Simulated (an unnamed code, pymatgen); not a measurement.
# Powder indexing, worked

Radiation: X-rays of λ = 0.5 Å. One phase. It contains Cs, K and H. Its calculated density is 2.12 g/cm³.

Simulated with pymatgen: kinematic powder X-ray diffraction, neutral independent atoms without anomalous dispersion, Lorentz-polarisation factor of an unpolarised beam without monochromator; isotropic B of 0.45 Å² (Cs), 0.62 Å² (K) and 0.96 Å² (H). Listed are lines of intensity 0.1 or more between 1° and 25°, the first 20.

| 2θ (°) | d (Å) | I |
| --- | --- | --- |
| 4.905 | 5.8420 | 33.0 |
| 6.939 | 4.1309 | 30.5 |
| 8.501 | 3.3729 | 100.0 |
| 9.820 | 2.9210 | 56.9 |
| 10.982 | 2.6126 | 20.0 |
| 12.034 | 2.3850 | 15.8 |
| 13.904 | 2.0655 | 41.3 |
| 14.752 | 1.9473 | 11.5 |
| 15.555 | 1.8474 | 8.0 |
| 16.319 | 1.7614 | 47.2 |
| 17.050 | 1.6864 | 14.5 |
| 17.752 | 1.6203 | 5.6 |
| 18.428 | 1.5613 | 10.0 |
| 19.712 | 1.4605 | 6.7 |
| 20.325 | 1.4169 | 7.5 |
| 20.921 | 1.3770 | 5.2 |
| 21.501 | 1.3402 | 19.2 |
| 22.067 | 1.3063 | 18.1 |
| 22.619 | 1.2748 | 5.4 |
| 23.158 | 1.2455 | 2.5 |

Q: What are the crystal system, the lattice parameters and the possible space groups?

Take 1/d² = (2 sin θ/λ)² for each line. The values are whole multiples N of one number, 0.029301 Å⁻², so the metric is cubic with N = h² + k² + l².

```
2θ (°)  1/d² (Å⁻²)   N       hkl  a = d√N (Å)
 4.905     0.02930   1       100       5.8423
 6.939     0.05860   2       110       5.8422
 8.501     0.08789   3       111       5.8423
 9.820     0.11721   4       200       5.8417
10.982     0.14650   5       210       5.8420
12.034     0.17581   6       211       5.8419
13.904     0.23440   8       220       5.8420
14.752     0.26370   9  221, 300       5.8420
15.555     0.29301  10       310       5.8419
16.319     0.32230  11       311       5.8420
17.050     0.35161  12       222       5.8420
17.752     0.38092  13       320       5.8419
18.428     0.41023  14       321       5.8419
19.712     0.46880  16       400       5.8421
20.325     0.49810  17  410, 322       5.8421
20.921     0.52741  18  411, 330       5.8420
21.501     0.55671  19       331       5.8420
22.067     0.58604  20       420       5.8419
22.619     0.61534  21       421       5.8419
23.158     0.64461  22       332       5.8420
```

Cell: a = 5.8420 Å; volume 199.4 Å³.

In the true structure no condition holds for general hkl: the lattice is primitive. The space group sets no further condition on zones or rows. Absences alone leave P23, Pm-3, P432, P-43m and Pm-3m; intensities must choose among them.

The cell's mass is ρV/1.6605 = 254 u, which 1 × CsK3H4 (254.23 u each) matches.

The pattern was computed from this structure, CsK3H4, Pm-3m (no. 221):

```
site  atom    x    y    z
  1b    Cs  1/2  1/2  1/2
  3d     K  1/2    0    0
  3c     H    0  1/2  1/2
  1a     H    0    0    0
```

A made-up structure: cell and coordinates come from a PBEsol relaxation of a made-up starting structure.

What the underlying runs cost (CsK3H4), all on 4 threads of Arm Neoverse V1, shared host:

| program | run | level | atoms | k-mesh | cutoff | wall time |
| --- | --- | --- | --- | --- | --- | --- |
| pymatgen | X-ray powder pattern | – | – | – | – | 1.9 s |
| unnamed code | cell relaxation | PBEsol | 8 | 5×5×5 | 420 eV | 2.6 s |

[Logs are printed without paths, hosts, clocks, repeated set-up lines and the standing remarks that a program may print on its own settings, such as how far it seeks lower states.]

[A formula made up here can match a known compound.]
